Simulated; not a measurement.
# blue phosphorene on TaC(111): work function and capacitance, part 2 of 5

Aim: how a film of blue phosphorene changes the work function of TaC(111), and how thick it looks to a field.

Plane-wave DFT, PBE-D3(BJ), built-in PAW (the session's first sound run).

So far, work function, upper face (eV): step 2 (the bare metal) 4.68.

**3. Film on the metal, relaxed, 9 atoms, units 1**

System of this step: 1 unit of blue phosphorene on TaC(111). The cell holds 9 atoms: 4 Ta, 3 C and 2 P. Its edges and angles: a = 3.280 Å, b = 3.280 Å, c = 29.826 Å, α = 90.0°, β = 90.0°, γ = 120.0°. Regions: metal, 7 atoms (4 Ta and 3 C); film, 2 atoms (2 P). Vacuum lies along c.

The structure is relaxed first, because levels and dipoles at a surface follow the positions of the outer atoms.

The input, input.yaml:

```yaml
crystal:
  lattice:
    - [3.28, 0.0, 0.0]
    - [-1.64, 2.8405633244, 0.0]
    - [0.0, 0.0, 29.8260426893]
  atoms:
    - { symbol: Ta, position: [0.66666667, 0.33333333, 0.301749719] }
    - { symbol: C, position: [0.0, 0.0, 0.3435814093] }
    - { symbol: Ta, position: [0.33333333, 0.66666667, 0.3854130996] }
    - { symbol: C, position: [0.66666667, 0.33333333, 0.42724479] }
    - { symbol: Ta, position: [0.0, 0.0, 0.4690764803] }
    - { symbol: C, position: [0.33333333, 0.66666667, 0.5109081706] }
    - { symbol: Ta, position: [0.66666667, 0.33333333, 0.552739861] }
    - { symbol: P, position: [0.66666667, 0.33333333, 0.6566758753] }
    - { symbol: P, position: [0.33333333, 0.66666667, 0.698250281] }
kpoints:
  mp_grid: { grid: [12, 12, 1] }
hamiltonian:
  xc: pbe
  dispersion: d3bj
scf:
  occupations: { method: fermi_dirac, width: 0.1 }
  convergence: { dr2_threshold: 1.0e-09 }
efield:
  axis: 3
  dipole_correction: true
  ramp_position: 0.97
  ramp_width: 0.06
relax:
  f_tol: 0.01
  max_steps: 90
  constraints: [{ sites: [0, 1, 2] }]
output:
  write_potential: true
  write_density: true
  volumetric_format: npy
```

Command:

```
> dft run input.yaml --threads 4 --pin off --max-ram 6144MiB --backend cpu --events-out ev --progress --plain --runs-dir out
```

Numbers of over 12 decimals in the logs are rounded to 6 here.

Output:

```text
[...]
Crystal: 9 atoms, lattice volume = 277.891 Å³
Basis set: ecut = 420 eV, 5523 PW (Γ), exchange–correlation on 48×48×400 points (8 copies of the dense FFT grid, shifted against one another)
Bands: 46, of which v1, the nominal top of the filled ones, is band 37 counted from 1 (36 counted from 0)
Symmetry: 6 space group operations
[...]
k-points: 19 of 144 (time reversal used)
[...]
SCF iter   1: F=—  HF=-41997.858873 eV  |F-HF|=—  |Δ(HF+E_count)|=         —  Δρ=4.85e-3  dr2=8.86e-1  ethr=1.77e-3  p=0.029 e·Å  D=1.92e-2 V/Å  ΔV_dip=-0.57 eV  dr2_dipole=4.61e-3  V_vac-E_F(+/−)=4.75/5.32 eV  ⟨swp⟩=8.5  Hψ=4603  notcnv=0
[...]
SCF iter  13: F=-41997.801886 eV  HF=-41997.801886 eV  |F-HF|=3.95e-9  |Δ(HF+E_count)|=   7.70e-9  Δρ=5.26e-7  dr2=7.74e-10  ethr=1.35e-12  p=0.022 e·Å  D=1.46e-2 V/Å  ΔV_dip=-0.44 eV  dr2_dipole=2.70e-12  V_vac-E_F(+/−)=4.30/4.74 eV  ⟨swp⟩=8.4  Hψ=6518  notcnv=0
SCF 1 converged in 13 iterations: F = -41997.801886 eV  dr2 = 7.74e-10
[...]
relax step   1: F+E_penalty+E_count = -41997.80188594 eV  Δ(F+E_penalty+E_count) = +0.000e0 eV  max|allowed force component| = 1.182e0 eV/Å  Δτ_max = 0.0000 Å  (13 SCF iters, accepted)
[...]
SCF iter  12: F=-41998.301926 eV  HF=-41998.301926 eV  |F-HF|=4.80e-10  |Δ(HF+E_count)|=  9.24e-10  Δρ=2.37e-7  dr2=7.52e-10  ethr=1.35e-12  p=0.018 e·Å  D=1.20e-2 V/Å  ΔV_dip=-0.36 eV  dr2_dipole=3.22e-11  V_vac-E_F(+/−)=4.37/4.73 eV  ⟨swp⟩=9.2  Hψ=5409  notcnv=0
SCF 2 converged in 12 iterations: F = -41998.301926 eV  dr2 = 7.52e-10
relax step   2: F+E_penalty+E_count = -41998.30192550 eV  Δ(F+E_penalty+E_count) = -5.000e-1 eV  max|allowed force component| = 9.903e-1 eV/Å  Δτ_max = 0.1948 Å  (12 SCF iters, accepted)
[...]
SCF iter  11: F=-41998.569661 eV  HF=-41998.569661 eV  |F-HF|=2.91e-11  |Δ(HF+E_count)|=   7.71e-9  Δρ=3.67e-7  dr2=7.21e-10  ethr=1.35e-12  p=0.006 e·Å  D=4.19e-3 V/Å  ΔV_dip=-0.12 eV  dr2_dipole=1.32e-10  V_vac-E_F(+/−)=4.60/4.73 eV  ⟨swp⟩=7.5  Hψ=6220  notcnv=0
SCF 3 converged in 11 iterations: F = -41998.569661 eV  dr2 = 7.21e-10
[...]
relax step   3: F+E_penalty+E_count = -41998.56966072 eV  Δ(F+E_penalty+E_count) = -2.677e-1 eV  max|allowed force component| = 5.915e-1 eV/Å  Δτ_max = 0.1949 Å  (11 SCF iters, accepted)
[...]
relax step   4: F+E_penalty+E_count = -41998.68719667 eV  Δ(F+E_penalty+E_count) = -1.175e-1 eV  max|allowed force component| = 2.614e-1 eV/Å  Δτ_max = 0.1977 Å  (11 SCF iters, accepted)
[...]
relax step   5: F+E_penalty+E_count = -41998.71219168 eV  Δ(F+E_penalty+E_count) = -2.500e-2 eV  max|allowed force component| = 1.317e-1 eV/Å  Δτ_max = 0.1173 Å  (11 SCF iters, accepted)
SCF iter   1: F=—  HF=-41998.713359 eV  |F-HF|=—  |Δ(HF+E_count)|=         —  Δρ=3.50e-4  dr2=1.36e-3  ethr=3.71e-6  p=0.002 e·Å  D=1.33e-3 V/Å  ΔV_dip=-0.04 eV  dr2_dipole=4.43e-4  V_vac-E_F(+/−)=4.70/4.74 eV  ⟨swp⟩=2.0  Hψ=1559  notcnv=0
[...]
SCF iter   8: F=-41998.712918 eV  HF=-41998.712918 eV  |F-HF|=6.77e-10  |Δ(HF+E_count)|=   7.89e-9  Δρ=2.87e-7  dr2=5.23e-10  ethr=1.35e-12  p=0.003 e·Å  D=1.73e-3 V/Å  ΔV_dip=-0.05 eV  dr2_dipole=5.03e-11  V_vac-E_F(+/−)=4.69/4.74 eV  ⟨swp⟩=9.7  Hψ=5918  notcnv=0
SCF 6 converged in 8 iterations: F = -41998.712918 eV  dr2 = 5.23e-10
relax step   6: F+E_penalty+E_count = -41998.71291754 eV  Δ(F+E_penalty+E_count) = -7.259e-4 eV  max|allowed force component| = 9.903e-3 eV/Å  Δτ_max = 0.0067 Å  (8 SCF iters, accepted)
NSCF: frozen V_eff on 19 k-points
[...]
SCF converged after 8 iterations
Free energy (F): -41998.712918 eV
[...]
Internal energy: -41998.620842 eV  (E = F + TS)
E sigma→0 (E₀):  -41998.666880 eV
Entropy (-TS):   -0.092075 eV (-10.231 meV/atom)
Fermi energy:    4.482363 eV
Dipole field:    D = 0.001719 V/Å  (p = 0.002641 e·Å, saw-weighted, corrected)
Work function:   Φ+ = 4.6911 eV   Φ− = 4.7424 eV
[...]
--- Forces (eV/Å), atoms counted from 1 ---
  atom   1  Ta     0.00000000    -0.00000000     1.76341150
  atom   2  C     -0.00000000     0.00000000    -1.13978717
  atom   3  Ta    -0.00000000     0.00000000    -0.62245163
  atom   4  C     -0.00000000    -0.00000000    -0.00087900
  atom   5  Ta     0.00000000    -0.00000000    -0.00970862
  atom   6  C      0.00000000    -0.00000000     0.00990273
  atom   7  Ta     0.00000000     0.00000000     0.00681866
  atom   8  P      0.00000000     0.00000000    -0.00600280
  atom   9  P      0.00000000    -0.00000000    -0.00130052
  max |Σ_I F_I| component: 3.15e-6 eV/Å
--- Band table (eV; the first three rows and the last of 19) ---
  k-point 0: bands = [... 33 lower, 3.5045, 3.5045, 3.6845, 4.1283, 4.6509, 4.6509, 5.5285, 5.5285, ... 5 higher]
  k-point 1: bands = [... 33 lower, 3.2958, 3.6289, 3.7213, 4.2610, 4.5142, 4.7081, 5.0386, 5.6564, ... 5 higher]
  k-point 2: bands = [... 33 lower, 2.6770, 3.5455, 3.9609, 4.2427, 4.3410, 4.9812, 5.0326, 5.7647, ... 5 higher]
  k-point 18: bands = [... 33 lower, 2.9818, 3.7815, 4.0897, 4.2061, 5.0000, 5.2972, 5.7924, 6.2266, ... 5 higher]
--- Relaxed structure (6 steps of the walk, 6 accepted, 0 SCFs on fresh bases) ---
  F+E_penalty+E_count = -41998.71291754 eV   max|allowed force component| = 9.903e-3 eV/Å
  atoms:
    - { symbol: Ta, position: [0.666667, 0.333333, 0.301749719] }
    - { symbol: C, position: [-3.540834784316654e-17, 1.233581142493413e-17, 0.3435814093] }
    - { symbol: Ta, position: [0.333333, 0.666667, 0.3854130996] }
    - { symbol: C, position: [0.666667, 0.333333, 0.428041] }
    - { symbol: Ta, position: [-3.31002119069574e-17, 1.2335811424933831e-17, 0.471056] }
    - { symbol: C, position: [0.333333, 0.666667, 0.513386] }
    - { symbol: Ta, position: [0.666667, 0.333333, 0.550805] }
    - { symbol: P, position: [0.666667, 0.333333, 0.634185] }
    - { symbol: P, position: [0.333333, 0.666667, 0.675792] }
```

Run time: 78 s. Hardware: 4 threads of Arm Neoverse N1, shared host; peak memory 0.68 GiB.

Relaxation path:

```csv
step,energy less that of the first step (eV),largest force component (eV/Å)
1,0.0000,1.1821
2,-0.5000,0.9903
3,-0.7678,0.5915
4,-0.8853,0.2614
5,-0.9103,0.1317
6,-0.9110,0.0099
```

Forces are held to the 6 operations that the run works with; a distortion that breaks them can't arise in this run.

The atoms that moved most (Å):

```
atom     dx     dy      dz  length
  P8  0.000  0.000  -0.671   0.671
  P9  0.000  0.000  -0.670   0.670
  C6  0.000  0.000   0.074   0.074
 Ta5  0.000  0.000   0.059   0.059
 Ta7  0.000  0.000  -0.058   0.058
  C4  0.000  0.000   0.024   0.024
```

Final coordinates:

```cif
data_structure
_symmetry_space_group_name_H-M 'P 1'
_symmetry_Int_Tables_number 1
_cell_length_a 3.2800
_cell_length_b 3.2800
_cell_length_c 29.8260
_cell_angle_alpha 90.000
_cell_angle_beta 90.000
_cell_angle_gamma 120.000
_cell_volume 277.89
loop_
_atom_site_label
_atom_site_type_symbol
_atom_site_fract_x
_atom_site_fract_y
_atom_site_fract_z
_atom_site_occupancy
Ta1 Ta 0.66667 0.33333 0.30175 1
C2 C 0.00000 0.00000 0.34358 1
Ta3 Ta 0.33333 0.66667 0.38541 1
C4 C 0.66667 0.33333 0.42804 1
Ta5 Ta 0.00000 0.00000 0.47106 1
C6 C 0.33333 0.66667 0.51339 1
Ta7 Ta 0.66667 0.33333 0.55081 1
P8 P 0.66667 0.33333 0.63418 1
P9 P 0.33333 0.66667 0.67579 1
```

This step gave:

```yaml
energy_at_zero_smearing: -41998.6669 eV
work_function_upper_face: 4.691 eV
work_function_lower_face: 4.742 eV
dipole_along_the_normal: 0.002641 e·Å
step_between_the_vacuum_levels: -0.05128 eV
```

Running mean over 2.495 and then 4.44 Å of the planar mean; the ramp of the sawtooth is left out. Table of electron's electrostatic potential energy less the Fermi level by z:

z (Å), electron's electrostatic potential energy less the Fermi level (eV) and a bar from the least value:
```
        4        4.7 ##############################
        5        4.5 ##############################
        6        3.0 ###########################
        7        0.1 ######################
        8       -3.4 ###############
        9       -6.9 #########
       10       -9.8 ###
       11      -11.1 #
       12      -11.4 
       13      -11.5 
       14      -11.6 
       15      -11.0 #
       16       -9.8 ###
       17       -8.9 #####
       18       -8.3 ######
       19       -7.0 ########
       20       -5.0 ############
       21       -2.6 #################
       22        0.6 ######################
       23        3.3 ###########################
       24        4.5 ##############################
       25        4.7 ##############################
       26        4.7 ##############################
```

The relaxation took 6 steps and lowered the energy by 0.91 eV; the largest force on the free atoms ends at 0.0099 eV/Å.

The work function is now 4.69 eV, +0.01 eV from the bare metal.

**4. Atoms held, 9 atoms, units 1, field 0.1 V/Å**

A sawtooth potential applies the field, turning back in the middle of the vacuum. With the dipole correction the typed value is the field outside the slab. The induced dipole is small, so the SCF threshold is tight.

The input, input.yaml:

```yaml
crystal:
  lattice:
    - [3.28, 0.0, 0.0]
    - [-1.64, 2.8405633244, 0.0]
    - [0.0, 0.0, 29.8260426893]
  atoms:
    - { symbol: Ta, position: [0.6666666667, 0.3333333333, 0.301749719] }
    - { symbol: C, position: [0.0, 0.0, 0.3435814093] }
    - { symbol: Ta, position: [0.3333333333, 0.6666666667, 0.3854130996] }
    - { symbol: C, position: [0.6666666667, 0.3333333333, 0.4280412766] }
    - { symbol: Ta, position: [0.0, 0.0, 0.4710564566] }
    - { symbol: C, position: [0.3333333333, 0.6666666667, 0.5133862884] }
    - { symbol: Ta, position: [0.6666666667, 0.3333333333, 0.5508053304] }
    - { symbol: P, position: [0.6666666667, 0.3333333333, 0.6341848567] }
    - { symbol: P, position: [0.3333333333, 0.6666666667, 0.6757916118] }
kpoints:
  mp_grid: { grid: [12, 12, 1] }
hamiltonian:
  xc: pbe
  dispersion: d3bj
scf:
  occupations: { method: fermi_dirac, width: 0.1 }
  convergence: { dr2_threshold: 1.0e-10 }
efield:
  axis: 3
  dipole_correction: true
  ramp_position: 0.97
  ramp_width: 0.06
  amplitude: 0.1
output:
  write_potential: true
  write_density: true
  volumetric_format: npy
```

Output:

```text
[...]
Crystal: 9 atoms, lattice volume = 277.891 Å³
Basis set: ecut = 420 eV, 5523 PW (Γ)
Bands: 46, of which v1, the nominal top of the filled ones, is band 37 counted from 1 (36 counted from 0)
Symmetry: 6 space group operations
[...]
k-points: 19 of 144 (time reversal used)
[...]
SCF iter   1: F=—  HF=-42006.121650 eV  |F-HF|=—  |Δ(HF+E_count)|=         —  Δρ=7.75e-2  dr2=5.69e1  ethr=3.10e-3  p=0.072 e·Å  D=4.70e-2 V/Å  ΔV_dip=-1.40 eV  dr2_dipole=1.12e0  V_vac-E_F(+/−)=7.20/5.86 eV  ⟨swp⟩=9.5  Hψ=4789  notcnv=0
[...]
SCF iter  17: F=-41998.716845 eV  HF=-41998.716845 eV  |F-HF|=6.55e-11  |Δ(HF+E_count)|=  1.46e-11  Δρ=2.10e-8  dr2=3.13e-12  ethr=1.00e-12  p=0.076 e·Å  D=4.97e-2 V/Å  ΔV_dip=-1.48 eV  dr2_dipole=1.45e-13  V_vac-E_F(+/−)=5.40/4.14 eV  ⟨swp⟩=3.0  Hψ=1523  notcnv=0
SCF 1 converged in 17 iterations: F = -41998.716845 eV  dr2 = 3.13e-12
[...]
SCF converged after 17 iterations
Free energy (F): -41998.716845 eV
[...]
Internal energy: -41998.624880 eV  (E = F + TS)
E sigma→0 (E₀):  -41998.670863 eV
Entropy (-TS):   -0.091966 eV (-10.218 meV/atom)
Fermi energy:    4.437370 eV
Dipole field:    D = 0.049681 V/Å  (p = 0.076296 e·Å, saw-weighted, corrected)
Work function:   not extracted (applied field tilts the vacuum); planar V_es + V_field profile in the machine report
[...]
--- Band table (eV; the first three rows and the last of 19) ---
  k-point 0: bands = [... 33 lower, 3.4612, 3.4612, 3.6295, 4.0762, 4.6077, 4.6077, 5.4852, 5.4852, ... 5 higher]
  k-point 1: bands = [... 33 lower, 3.2520, 3.5754, 3.6780, 4.2107, 4.4706, 4.6649, 4.9938, 5.6133, ... 5 higher]
  k-point 2: bands = [... 33 lower, 2.6334, 3.4943, 3.9186, 4.1996, 4.2970, 4.9380, 4.9805, 5.7294, ... 5 higher]
  k-point 18: bands = [... 33 lower, 2.9440, 3.7365, 4.0521, 4.1608, 4.9640, 5.2543, 5.7483, 6.1825, ... 5 higher]
```

The job ended after 24 s (4 threads; peak memory 0.7 GiB; 92 s of CPU time).

Reading the cycles: dr2 is the Hartree energy of the density residual (eV), the measure of convergence; HF is the Harris–Foulkes estimate of the energy, which meets the free energy F at convergence.

Numbers from this step:

```yaml
energy_at_zero_smearing: -41998.6709 eV
dipole_along_the_normal: 0.07630 e·Å
```

The dipole is 0.0763 e·Å.

**5. Single point, 9 atoms, units 1, field -0.1 V/Å**

input.yaml, as its differences from that of step 4:

```diff
@@ -28,3 +28,3 @@
   ramp_width: 0.06
-  amplitude: 0.1
+  amplitude: -0.1
 output:
```

Output:

```text
[...]
Crystal: 9 atoms, lattice volume = 277.891 Å³
Basis set: ecut = 420 eV, 5523 PW (Γ)
Bands: 46, of which v1, the nominal top of the filled ones, is band 37 counted from 1 (36 counted from 0)
Symmetry: 6 space group operations
[...]
k-points: 19 of 144 (time reversal used)
[...]
SCF iter   1: F=—  HF=-42006.153131 eV  |F-HF|=—  |Δ(HF+E_count)|=         —  Δρ=7.76e-2  dr2=5.76e1  ethr=3.10e-3  p=-0.072 e·Å  D=-4.70e-2 V/Å  ΔV_dip=1.40 eV  dr2_dipole=1.20e0  V_vac-E_F(+/−)=5.81/7.09 eV  ⟨swp⟩=9.5  Hψ=4774  notcnv=0
[...]
SCF iter  15: F=-41998.716313 eV  HF=-41998.716313 eV  |F-HF|=7.28e-11  |Δ(HF+E_count)|=  3.93e-10  Δρ=1.09e-7  dr2=8.93e-11  ethr=1.00e-12  p=-0.071 e·Å  D=-4.62e-2 V/Å  ΔV_dip=1.38 eV  dr2_dipole=2.17e-11  V_vac-E_F(+/−)=3.99/5.29 eV  ⟨swp⟩=9.8  Hψ=3375  notcnv=0
SCF 1 converged in 15 iterations: F = -41998.716313 eV  dr2 = 8.93e-11
[...]
SCF converged after 15 iterations
Free energy (F): -41998.716313 eV
[...]
Internal energy: -41998.624092 eV  (E = F + TS)
E sigma→0 (E₀):  -41998.670202 eV
Entropy (-TS):   -0.092221 eV (-10.247 meV/atom)
Fermi energy:    4.526364 eV
Dipole field:    D = -0.046184 V/Å  (p = -0.070926 e·Å, saw-weighted, corrected)
Work function:   not extracted (applied field tilts the vacuum); planar V_es + V_field profile in the machine report
[...]
--- Band table (eV; the first three rows and the last of 19) ---
  k-point 0: bands = [... 33 lower, 3.5469, 3.5469, 3.7380, 4.1797, 4.6931, 4.6931, 5.5707, 5.5707, ... 5 higher]
  k-point 1: bands = [... 33 lower, 3.3385, 3.6812, 3.7636, 4.3104, 4.5568, 4.7503, 5.0825, 5.6984, ... 5 higher]
  k-point 2: bands = [... 33 lower, 2.7195, 3.5955, 4.0023, 4.2848, 4.3839, 5.0234, 5.0836, 5.7991, ... 5 higher]
  k-point 18: bands = [... 33 lower, 3.0187, 3.8255, 4.1264, 4.2505, 5.0350, 5.3390, 5.8355, 6.2696, ... 5 higher]
```

Wall time 22 s (4 threads); peak memory 0.71 GiB; 85 s of CPU time.

Numbers from this step:

| Property | Result |
| --- | --- |
| energy at zero smearing | -41998.6702 eV |
| dipole along the normal | -0.07093 e·Å |

The dipole is -0.0709 e·Å.

**6. Response with the atoms held, 9 atoms, units 1**

This step: plane-wave DFT, PBE-D3(BJ), built-in PAW; a film on a metal in a field, atoms held.

The two fields give this film's response with the atoms held: the electronic part.

Numbers from this step:

```
equivalent conductor thickness p/(ε₀AE) : 14.30 Å
distance between the outer atoms        : 11.16 Å
vacuum-equivalent thickness             : -1.103 Å
film thickness                          : 3.728 Å
```

Local field over the applied field, running mean. From the potentials at -0.1 and 0.1 V/Å; running mean over 2.495 and then 4.44 Å. The local field over applied field by z:

z (Å), local field over applied field and a bar from the least value:
```
      4.5      0.938 #############################
      5.0      0.884 ###########################
      5.5      0.809 #########################
      6.0      0.714 ######################
      6.5      0.607 ##################
      7.0      0.494 ###############
      7.5      0.383 ############
      8.0      0.278 ########
      8.5      0.184 ######
      9.0      0.107 ###
      9.5      0.051 ##
     10.0      0.017 #
     10.5      0.002 
     11.0     -0.001 
     11.5      0.002 
     12.0      0.005 
     12.5      0.006 
     13.0      0.006 
     13.5      0.007 
     14.0      0.007 
     14.5      0.008 
     15.0      0.009 
     15.5      0.011 
     16.0      0.014 
     16.5      0.016 #
     17.0      0.019 #
     17.5      0.023 #
     18.0      0.033 #
     18.5      0.055 ##
     19.0      0.095 ###
     19.5      0.154 #####
     20.0      0.231 #######
     20.5      0.324 ##########
     21.0      0.427 #############
     21.5      0.533 ################
     22.0      0.639 ###################
     22.5      0.740 ######################
     23.0      0.827 #########################
     23.5      0.896 ###########################
     24.0      0.945 #############################
     24.5      0.975 ##############################
     25.0      0.987 ##############################
```

Electrons, planar mean, per unit field. The induced electron density by z:

| z (Å) | induced electron density (e/Å³ per V/Å) |
| --- | --- |
| 4.5 | 6.3e-5 |
| 5.0 | 1.6e-4 |
| 5.5 | 3.7e-4 |
| 6.0 | 8.2e-4 |
| 6.5 | 0.00168 |
| 7.0 | 0.00292 |
| 7.5 | 0.00371 |
| 8.0 | 0.00257 |
| 8.5 | -8.8e-4 |
| 9.0 | -4.0e-4 |
| 9.5 | -1.4e-4 |
| 10.0 | 1.4e-5 |
| 10.5 | 1.9e-5 |
| 11.0 | 3.9e-5 |
| 11.5 | -1.5e-4 |
| 12.0 | 2.7e-5 |
| 12.5 | 2.1e-6 |
| 13.0 | 5.1e-5 |
| 13.5 | -8.3e-5 |
| 14.0 | 2.3e-4 |
| 14.5 | -1.7e-4 |
| 15.0 | -3.9e-5 |
| 15.5 | -1.6e-5 |
| 16.0 | -1.3e-4 |
| 16.5 | 2.6e-4 |
| 17.0 | -2.4e-4 |
| 17.5 | 2.1e-5 |
| 18.0 | -2.8e-4 |
| 18.5 | -2.8e-4 |
| 19.0 | 9.8e-4 |
| 19.5 | -2.4e-4 |
| 20.0 | -0.00110 |
| 20.5 | -7.8e-4 |
| 21.0 | -0.00306 |
| 21.5 | -0.00322 |
| 22.0 | -0.00177 |
| 22.5 | -7.4e-4 |
| 23.0 | -2.8e-4 |
| 23.5 | -9.7e-5 |
| 24.0 | -3.1e-5 |
| 24.5 | -9.6e-6 |
| 25.0 | -2.8e-6 |

By hand: between -0.1 and 0.1 V/Å the dipole changes by 0.1472 e·Å, a slope of 0.7361 e·Å²/V. A perfect conductor of thickness t has p = ε₀AEt, so t = 180.95 × 0.7361 / 9.317 = 14.30 Å (e/ε₀ = 180.95 V·Å, A in Å²).

From the metal's top layer to the film's top atom it is 3.7 Å, gap included. Seen from far outside, the potential is that of a bare conductor whose surface lies 1.10 Å over the top atom: the vacuum-equivalent thickness, -1.10 Å.

(Continued in part 3 of 5.)

[Logs are printed without paths, hosts, clocks, repeated set-up lines and the standing remarks that a program may print on its own settings, such as how far it seeks lower states.]

[Hosts, paths, dates, database ids (printed as entryN), source tags and the programs' standing remarks are cut or masked in the printed files.]

[Maps of the electrostatic potential energy from the program leave out the sawtooth potential of an applied field or a dipole correction, so their vacuum need not be flat; planar profiles and work functions include it.]
